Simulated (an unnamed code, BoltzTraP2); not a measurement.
# Ba2TeSe (invented, alpha-NaFeO2 type): band edges, effective masses and transport, part 2 of 3

How do electrons and holes move in Ba2TeSe (invented, alpha-NaFeO2 type)? Find the band edges, their curvature and the transport coefficients against doping.

unnamed code; DFT PBEsol, scalar-relativistic, plane waves, PAW.

So far, gap on the ground-state mesh (eV): step 2 (a first look on a coarse mesh) 1.72; step 3 (relaxing cell and atoms) 1.53; step 4 (relaxing cell and atoms, k-mesh 9×9×9, smearing width 0.02 eV) 1.55. The relaxed cell has a = 4.761, c = 23.423 Å (conventional setting).

### 5. Tight relaxation

The runs that follow take small differences, which need a base closer to rest than an ordinary relaxation gives.

The input, input.yaml:

```yaml
crystal:
  lattice:
    - [2.3804877576, 1.3743750841, 7.8076959389]
    - [-2.3804877576, 1.3743750841, 7.8076959389]
    - [0.0, -2.7487506588, 7.8076958525]
  atoms:
    - { symbol: Se, position: [1.0, 0.0, 0.0] }
    - { symbol: Te, position: [0.5, 0.5, 0.5] }
    - { symbol: Ba, position: [0.2549509696, 0.2549509696, 0.2549509696] }
    - { symbol: Ba, position: [0.7450490304, 0.7450490304, 0.7450490304] }
kpoints:
  mp_grid: { grid: [9, 9, 9] }
hamiltonian:
  xc: pbesol
scf:
  occupations: { method: fixed }
output:
  forces: true
  stress: true
  eigenvalues: true
relax:
  adjacent_minimum: "off"
  f_tol: 0.001
  max_steps: 60
  cell: { stress_tol: 0.01 }
```

Started as:

```sh
> dft run input.yaml --threads 2 --pin off --max-ram 5120MiB --backend cpu --events-out ev --progress --plain --runs-dir out
```

Numbers of over 12 decimals in the logs are rounded to 6 here.

Log:

```text
[...]
Crystal: 4 atoms, lattice volume = 153.266 Å³
Basis set: ecut = 420 eV, 2961 PW (Γ), FFT grids on a1−a3, a2−a3, a3, exchange–correlation on 64×64×120 points (8 copies of the dense FFT grid, shifted against one another)
Bands: 32, of which v1, the nominal top of the filled ones, is band 26 counted from 1 (25 counted from 0)
Symmetry: 12 space group operations
[...]
cell:  # Å, volume = 153.2659 Å³
    - [2.380488, 1.374375, 7.807696]
    - [-2.380488, 1.374375, 7.807696]
    - [0.0, -2.748751, 7.807696]
  atoms:
    - { symbol: Se, position: [1.0, 0.0, 5.551115123125783e-17] }
    - { symbol: Te, position: [0.5, 0.5, 0.5] }
    - { symbol: Ba, position: [0.2549509696, 0.2549509696, 0.254951] }
    - { symbol: Ba, position: [0.7450490304, 0.7450490304, 0.7450490304] }
[key lines of the parts left out:]
SCF converged after 5 iterations
Free energy (F): -24058.625993 eV
Fermi energy:    6.686269 eV
P = ⅓ Tr σ = -0.0017 GPa (-0.017 kbar)
```

Wall time 9.5 s (2 threads of AMD EPYC 9R45, shared host); peak memory 0.73 GiB.

Little changed from the start: no atom moved by 0.005 Å and no cell edge by 0.1 %.

Numbers from this step:

* pressure: -0.001748 GPa
* gap on the ground-state mesh: 1.546 eV

### 6. Bands over the whole zone

Transport needs the bands over the whole zone. They are solved at fixed density on 18×18×18 points, with empty bands.

The input, input.yaml:

```yaml
crystal:
  lattice:
    - [2.3804877576, 1.3743750841, 7.8076959389]
    - [-2.3804877576, 1.3743750841, 7.8076959389]
    - [0.0, -2.7487506589, 7.8076958525]
  atoms:
    - { symbol: Se, position: [1.0, 0.0, 0.0] }
    - { symbol: Te, position: [0.5, 0.5, 0.5] }
    - { symbol: Ba, position: [0.2549509696, 0.2549509696, 0.2549509696] }
    - { symbol: Ba, position: [0.7450490304, 0.7450490304, 0.7450490304] }
kpoints:
  mp_grid: { grid: [9, 9, 9] }
  band_path:
    path:
      - [[0.0, 0.0, 0.0], [0.5, 0.5, 0.5], [0.81267603, 0.18732397, 0.5]]
      - [[0.5, -0.18732397, 0.18732397], [0.5, 0.0, 0.0], [0.0, 0.0, 0.0], [0.34366198, -0.34366198, 0.0]]
      - [[0.65633802, 0.0, 0.34366198], [0.5, 0.0, 0.5], [0.0, 0.0, 0.0]]
    npoints: 8
hamiltonian:
  xc: pbesol
scf:
  occupations: { method: gaussian, width: 0.01 }
  n_extra_bands: 10
output:
  eigenvalues: true
  boltztrap: { nscf_kmesh: [18, 18, 18] }
checkpoint:
  read: start.run
  write: ck
  compress: false
  write_wavefunctions: false
  write_every: 100000
```

Log:

```text
Warning: checkpoint.read: basis.xc_grid differs: saved 2, current 1 (points along each axis for each point of the dense box; where the key is left out runs that use forces, runs that use the stress, dielectric runs by a finite field, finite-displacement phonons, runs of phonons.displacement_patterns under a GGA or a meta-GGA, phonons by method: dfpt, dielectric runs by the response, runs on support functions, runs on [...]
[...]
Crystal: 4 atoms, lattice volume = 153.266 Å³
Basis set: ecut = 420 eV, 2961 PW (Γ), FFT grids on a1−a3, a2−a3, a3
Bands: 36, of which v1, the nominal top of the filled ones, is band 26 counted from 1 (25 counted from 0)
Symmetry: 12 space group operations
[...]
k-points: 85 of 729
[...]
SCF iter   2: F=-24058.626000 eV  HF=-24058.626000 eV  |F-HF|=3.64e-12  |Δ(HF+E_count)|=   8.75e-9  Δρ=1.40e-7  dr2=1.96e-11  ethr=1.00e-12  ⟨swp⟩=8.1  Hψ=16183  notcnv=0
SCF 1 converged in 2 iterations: F = -24058.626000 eV  dr2 = 1.96e-11
[...]
NSCF: frozen V_eff on 59 k-points
[...]
SCF converged after 2 iterations
Free energy (F): -24058.626000 eV
[...]
Internal energy: -24058.626000 eV  (E = F + TS)
E sigma→0 (E₀):  -24058.626000 eV
Fermi energy:    7.459489 eV
[...]
--- Band table (eV; the first three rows and the last of 85) ---
  k-point 0: bands = [... 22 lower, 5.3582, 6.5481, 6.6863, 6.6863, 9.4821, 9.7913, 9.7913, 9.7980, ... 6 higher]
  k-point 1: bands = [... 22 lower, 5.4037, 6.2086, 6.4540, 6.5921, 9.6523, 9.7704, 10.0377, 10.0946, ... 6 higher]
  k-point 2: bands = [... 22 lower, 5.4630, 5.7611, 6.1821, 6.3949, 9.4041, 10.2048, 10.5335, 10.6606, ... 6 higher]
  k-point 84: bands = [... 22 lower, 5.5383, 5.8495, 6.2499, 6.3147, 9.4867, 9.9375, 10.4013, 10.6268, ... 6 higher]
```

Elapsed: 24 s, on 2 threads; peak memory 1.6 GiB.

Numbers from this step:

```
gap on the ground-state mesh : 1.547 eV
```

The electronic bands at the labelled points (eV, zero at the Fermi level of the run; v1 is the highest filled band, c1 the lowest empty one):

| point | v4 | v3 | v2 | v1 | c1 | c2 | c3 | c4 |
| --- | --- | --- | --- | --- | --- | --- | --- | --- |
| Γ | -2.10 | -0.91 | -0.77 | -0.77 | 2.02 | 2.33 | 2.33 | 2.34 |
| halfway | -2.01 | -1.42 | -0.96 | -0.96 | 2.31 | 2.53 | 2.53 | 2.58 |
| T | -1.89 | -1.89 | -1.18 | -1.18 | 2.36 | 2.53 | 2.95 | 2.95 |
| halfway | -1.92 | -1.43 | -1.39 | -1.30 | 1.73 | 1.93 | 3.36 | 3.72 |
| H2 | -1.88 | -1.76 | -1.73 | -1.67 | 2.30 | 2.56 | 3.55 | 3.91 |
| jump to H0 | -1.88 | -1.76 | -1.73 | -1.67 | 2.30 | 2.56 | 3.55 | 3.91 |
| halfway | -1.89 | -1.89 | -1.59 | -1.52 | 2.35 | 2.71 | 3.33 | 3.62 |
| L | -1.90 | -1.88 | -1.72 | -1.35 | 1.82 | 2.08 | 4.12 | 4.58 |
| halfway | -1.98 | -1.71 | -1.35 | -1.11 | 1.89 | 2.79 | 3.10 | 3.39 |
| Γ | -2.10 | -0.91 | -0.77 | -0.77 | 2.02 | 2.33 | 2.33 | 2.34 |
| halfway | -1.94 | -1.72 | -1.60 | -1.22 | 2.46 | 2.74 | 2.94 | 3.07 |
| S0 | -1.88 | -1.76 | -1.73 | -1.66 | 2.32 | 2.94 | 3.08 | 4.02 |
| jump to S2 | -1.88 | -1.76 | -1.73 | -1.66 | 2.32 | 2.94 | 3.08 | 4.02 |
| halfway | -1.98 | -1.78 | -1.53 | -1.38 | 1.24 | 3.24 | 3.77 | 4.53 |
| F | -2.04 | -1.80 | -1.18 | -1.09 | 0.74 | 3.53 | 4.11 | 4.19 |
| halfway | -1.88 | -1.76 | -1.55 | -1.27 | 1.92 | 2.48 | 3.09 | 3.10 |
| Γ | -2.10 | -0.91 | -0.77 | -0.77 | 2.02 | 2.33 | 2.33 | 2.34 |

On this path the gap is indirect, 1.52 eV, with the valence top at Γ and the conduction bottom at F. The least direct gap is 1.83 eV.

### 7. Search between mesh points

An extremum need not lie on a mesh point. Small steps around each candidate give slope and curvature, and a Newton step moves towards the true extremum.

input.yaml, the sections that differ from step 6:

```yaml
kpoints:
  mp_grid: { grid: [9, 9, 9] }
output:
  eigenvalues: true
  eigenstates:
    kpoints:
      - [0.111111111, -0.444444444, -0.444444444]
      - [0.127395192, -0.460728525, -0.444444444]
      - [0.120512728, -0.435042827, -0.463247682]
      - [0.164520817, -0.391034739, -0.391034739]
      - [0.129273642, -0.449311081, -0.457740341]
      - [0.115977748, -0.462606976, -0.431148547]
      - [0.16039206, -0.418192663, -0.40667808]
      - [0.08485933, -0.493725393, -0.482210809]
      - [0.155525424, -0.400030132, -0.419973977]
      - [0.079992693, -0.475562862, -0.495506706]
      - [0.09482703, -0.428160364, -0.444444444]
      - [0.101709494, -0.453846062, -0.425641207]
      - [0.057701405, -0.49785415, -0.49785415]
      - [0.09294858, -0.439577808, -0.431148547]
      - [0.106244475, -0.426281913, -0.457740341]
      - [0.061830162, -0.470696226, -0.482210809]
      - [0.137362892, -0.395163495, -0.40667808]
      - [0.066696799, -0.488858757, -0.468914912]
      - [0.142229529, -0.413326027, -0.393382183]
# crystal, hamiltonian, scf, checkpoint: as in step 6
```

Log:

```text
[...]
Crystal: 4 atoms, lattice volume = 153.266 Å³
Basis set: ecut = 420 eV, 2961 PW (Γ), FFT grids on a1−a3, a2−a3, a3
Bands: 36, of which v1, the nominal top of the filled ones, is band 26 counted from 1 (25 counted from 0)
Symmetry: 12 space group operations
[...]
k-points: 85 of 729
[...]
SCF iter   2: F=-24058.626000 eV  HF=-24058.626000 eV  |F-HF|=3.64e-12  |Δ(HF+E_count)|=   8.75e-9  Δρ=1.40e-7  dr2=1.96e-11  ethr=1.00e-12  ⟨swp⟩=8.1  Hψ=16183  notcnv=0
SCF 1 converged in 2 iterations: F = -24058.626000 eV  dr2 = 1.96e-11
[...]
SCF converged after 2 iterations
Free energy (F): -24058.626000 eV
[...]
Internal energy: -24058.626000 eV  (E = F + TS)
E sigma→0 (E₀):  -24058.626000 eV
Fermi energy:    7.459489 eV
[...]
--- Band table (eV; the first three rows and the last of 85) ---
  k-point 0: bands = [... 22 lower, 5.3582, 6.5481, 6.6863, 6.6863, 9.4821, 9.7913, 9.7913, 9.7980, ... 6 higher]
  k-point 1: bands = [... 22 lower, 5.4037, 6.2086, 6.4540, 6.5921, 9.6523, 9.7704, 10.0377, 10.0946, ... 6 higher]
  k-point 2: bands = [... 22 lower, 5.4630, 5.7611, 6.1821, 6.3949, 9.4041, 10.2048, 10.5335, 10.6606, ... 6 higher]
  k-point 84: bands = [... 22 lower, 5.5383, 5.8495, 6.2499, 6.3147, 9.4867, 9.9375, 10.4013, 10.6268, ... 6 higher]
```

Elapsed: 4.4 s, on 2 threads; peak memory 0.71 GiB; 8.4 s of CPU time.

### 8. Locating the extrema

input.yaml, the sections that differ from step 7:

```yaml
output:
  eigenvalues: true
  eigenstates:
    kpoints:
      - [0.140832104, -0.431767613, -0.431767613]
      - [0.146260131, -0.43719564, -0.431767613]
      - [0.143965977, -0.428633741, -0.438035359]
      - [0.15863534, -0.413964378, -0.413964378]
      - [0.146886282, -0.433389825, -0.436199579]
      - [0.142454317, -0.43782179, -0.427335647]
      - [0.157259087, -0.423017019, -0.419178825]
      - [0.132081511, -0.448194596, -0.444356401]
      - [0.155636875, -0.416962842, -0.423610791]
      - [0.130459299, -0.442140419, -0.448788367]
      - [0.135404078, -0.426339586, -0.431767613]
      - [0.137698232, -0.434901486, -0.425499867]
      - [0.123028869, -0.449570848, -0.449570848]
      - [0.134777927, -0.430145401, -0.427335647]
      - [0.139209892, -0.425713436, -0.436199579]
      - [0.124405121, -0.440518207, -0.444356401]
      - [0.149582698, -0.41534063, -0.419178825]
      - [0.126027334, -0.446572384, -0.439924436]
      - [0.15120491, -0.421394807, -0.414746859]
# crystal, kpoints, hamiltonian, scf, checkpoint: as in step 7
```

Log:

```text
[...]
Crystal: 4 atoms, lattice volume = 153.266 Å³
Basis set: ecut = 420 eV, 2961 PW (Γ), FFT grids on a1−a3, a2−a3, a3
Bands: 36, of which v1, the nominal top of the filled ones, is band 26 counted from 1 (25 counted from 0)
Symmetry: 12 space group operations
[...]
k-points: 85 of 729
[...]
--- Band table (eV; the first three rows and the last of 85) ---
  k-point 0: bands = [... 22 lower, 5.3582, 6.5481, 6.6863, 6.6863, 9.4821, 9.7913, 9.7913, 9.7980, ... 6 higher]
  k-point 1: bands = [... 22 lower, 5.4037, 6.2086, 6.4540, 6.5921, 9.6523, 9.7704, 10.0377, 10.0946, ... 6 higher]
  k-point 2: bands = [... 22 lower, 5.4630, 5.7611, 6.1821, 6.3949, 9.4041, 10.2048, 10.5335, 10.6606, ... 6 higher]
  k-point 84: bands = [... 22 lower, 5.5383, 5.8495, 6.2499, 6.3147, 9.4867, 9.9375, 10.4013, 10.6268, ... 6 higher]
[key lines of the parts left out:]
SCF converged after 2 iterations
Free energy (F): -24058.626000 eV
Fermi energy:    7.459489 eV
```

Run time: 4.5 s. Hardware: 2 threads; peak memory 0.71 GiB; 8.6 s of CPU time.

### 9. Effective masses

The curvature is taken from levels at small steps around each extremum, in 13 directions and at two step lengths.

input.yaml, the sections that differ from step 8:

```yaml
output:
  eigenvalues: true
  eigenstates:
    kpoints:
      - [0.0, -0.5, -0.5]
      - [0.003030931, -0.503030931, -0.5]
      - [0.001749909, -0.498250091, -0.503499818]
      - [0.009941067, -0.490058933, -0.490058933]
      - [0.003380564, -0.50090582, -0.502474745]
      - [0.00090582, -0.503380564, -0.497525255]
      - [0.009172588, -0.495113796, -0.492970604]
      - [-0.004886204, -0.509172588, -0.507029396]
      [... 151 more points cut here ...]
# crystal, kpoints, hamiltonian, scf, checkpoint: as in step 8
```

Log:

```text
[...]
Crystal: 4 atoms, lattice volume = 153.266 Å³
Basis set: ecut = 420 eV, 2961 PW (Γ), FFT grids on a1−a3, a2−a3, a3
Bands: 36, of which v1, the nominal top of the filled ones, is band 26 counted from 1 (25 counted from 0)
Symmetry: 12 space group operations
[...]
k-points: 85 of 729
[...]
SCF iter   2: F=-24058.626000 eV  HF=-24058.626000 eV  |F-HF|=3.64e-12  |Δ(HF+E_count)|=   8.75e-9  Δρ=1.40e-7  dr2=1.96e-11  ethr=1.00e-12  ⟨swp⟩=8.1  Hψ=16183  notcnv=0
SCF 1 converged in 2 iterations: F = -24058.626000 eV  dr2 = 1.96e-11
[...]
SCF converged after 2 iterations
Free energy (F): -24058.626000 eV
[...]
Internal energy: -24058.626000 eV  (E = F + TS)
E sigma→0 (E₀):  -24058.626000 eV
Fermi energy:    7.459489 eV
[...]
--- Band table (eV; the first three rows and the last of 85) ---
  k-point 0: bands = [... 22 lower, 5.3582, 6.5481, 6.6863, 6.6863, 9.4821, 9.7913, 9.7913, 9.7980, ... 6 higher]
  k-point 1: bands = [... 22 lower, 5.4037, 6.2086, 6.4540, 6.5921, 9.6523, 9.7704, 10.0377, 10.0946, ... 6 higher]
  k-point 2: bands = [... 22 lower, 5.4630, 5.7611, 6.1821, 6.3949, 9.4041, 10.2048, 10.5335, 10.6606, ... 6 higher]
  k-point 84: bands = [... 22 lower, 5.5383, 5.8495, 6.2499, 6.3147, 9.4867, 9.9375, 10.4013, 10.6268, ... 6 higher]
```

Elapsed: 9.6 s, on 2 threads; peak memory 0.74 GiB; 19 s of CPU time.

Numbers from this step:

- gap: 1.515 eV
- least direct gap at the extrema: 1.830 eV

Principal masses from central differences at 0.008 and 0.03 1/Å; none where several bands meet, where no mass tensor could be fitted or where the gap at the point is too small for a parabola; further search points (duplicates, points on the flank of a listed extremum, points without a mass tensor) are left out. Band extrema:

| band | point | k1 | k2 | k3 | valleys in the zone | degeneracy | E - E_VBM (eV) | direct gap there (eV) | m1 (m_e) | m2 (m_e) | m3 (m_e) | DOS mass of one valley (m_e) | conductivity mass (m_e) | non-parabolicity (1/eV) |
| --- | --- | --- | --- | --- | --- | --- | --- | --- | --- | --- | --- | --- | --- | --- |
| conduction | F | 0 | -0.5 | -0.5 | 3 | 1 | 1.515 | 1.83 | 0.27 | 0.282 | 1.31 | 0.463 | 0.374 | - |
| valence | Γ | 0 | 0 | 0 | 1 | 2 | 0 | 2.796 | - | - | - | - | - | - |

Cartesian directions of the cell. Directional masses, by row:

| band | point | branch from the edge | offset from the edge (eV) | m along 100 (m_e) | m along 010 (m_e) | m along 001 (m_e) | m along 110 (m_e) | m along 101 (m_e) | m along 011 (m_e) | m along 111 (m_e) |
| --- | --- | --- | --- | --- | --- | --- | --- | --- | --- | --- |
| conduction | F | 1 | 0 | 0.454 | 0.312 | 0.383 | 0.544 | 0.789 | 0.444 | 1.12 |
| valence | Γ | 1 | 0 | 0.893 | 0.884 | 0.671 | 0.889 | 0.909 | 0.512 | 1.3 |
| valence | Γ | 2 | 0 | 0.216 | 0.216 | 0.671 | 0.216 | 0.307 | 0.414 | 0.247 |

Band alignment, in eV, zero at the valence-band maximum:

|  | energy (eV) |
| --- | --- |
| conduction F | 1.51 |
| valence Γ | 0.00 |
| valence Γ | 0.00 |
| valence Γ-M_2 0.89 | -0.31 |
| valence Γ-M_2 0.89 | -0.41 |

The refined gap is 1.515 eV, 31 meV under the value on the ground-state mesh, which misses an extremum. Spin–orbit coupling is left out, and with these heavy atoms it can move the edges and change the masses.

(Continued in part 3 of 3.)

[Launcher and loader lines and one remark on files are left out of these logs.]

[Logs are printed without paths, hosts, clocks, repeated set-up lines and the standing remarks that a program may print on its own settings, such as how far it seeks lower states.]

[Hosts, paths, dates, database ids (printed as entryN), source tags and the programs' standing remarks are cut or masked in the printed files.]
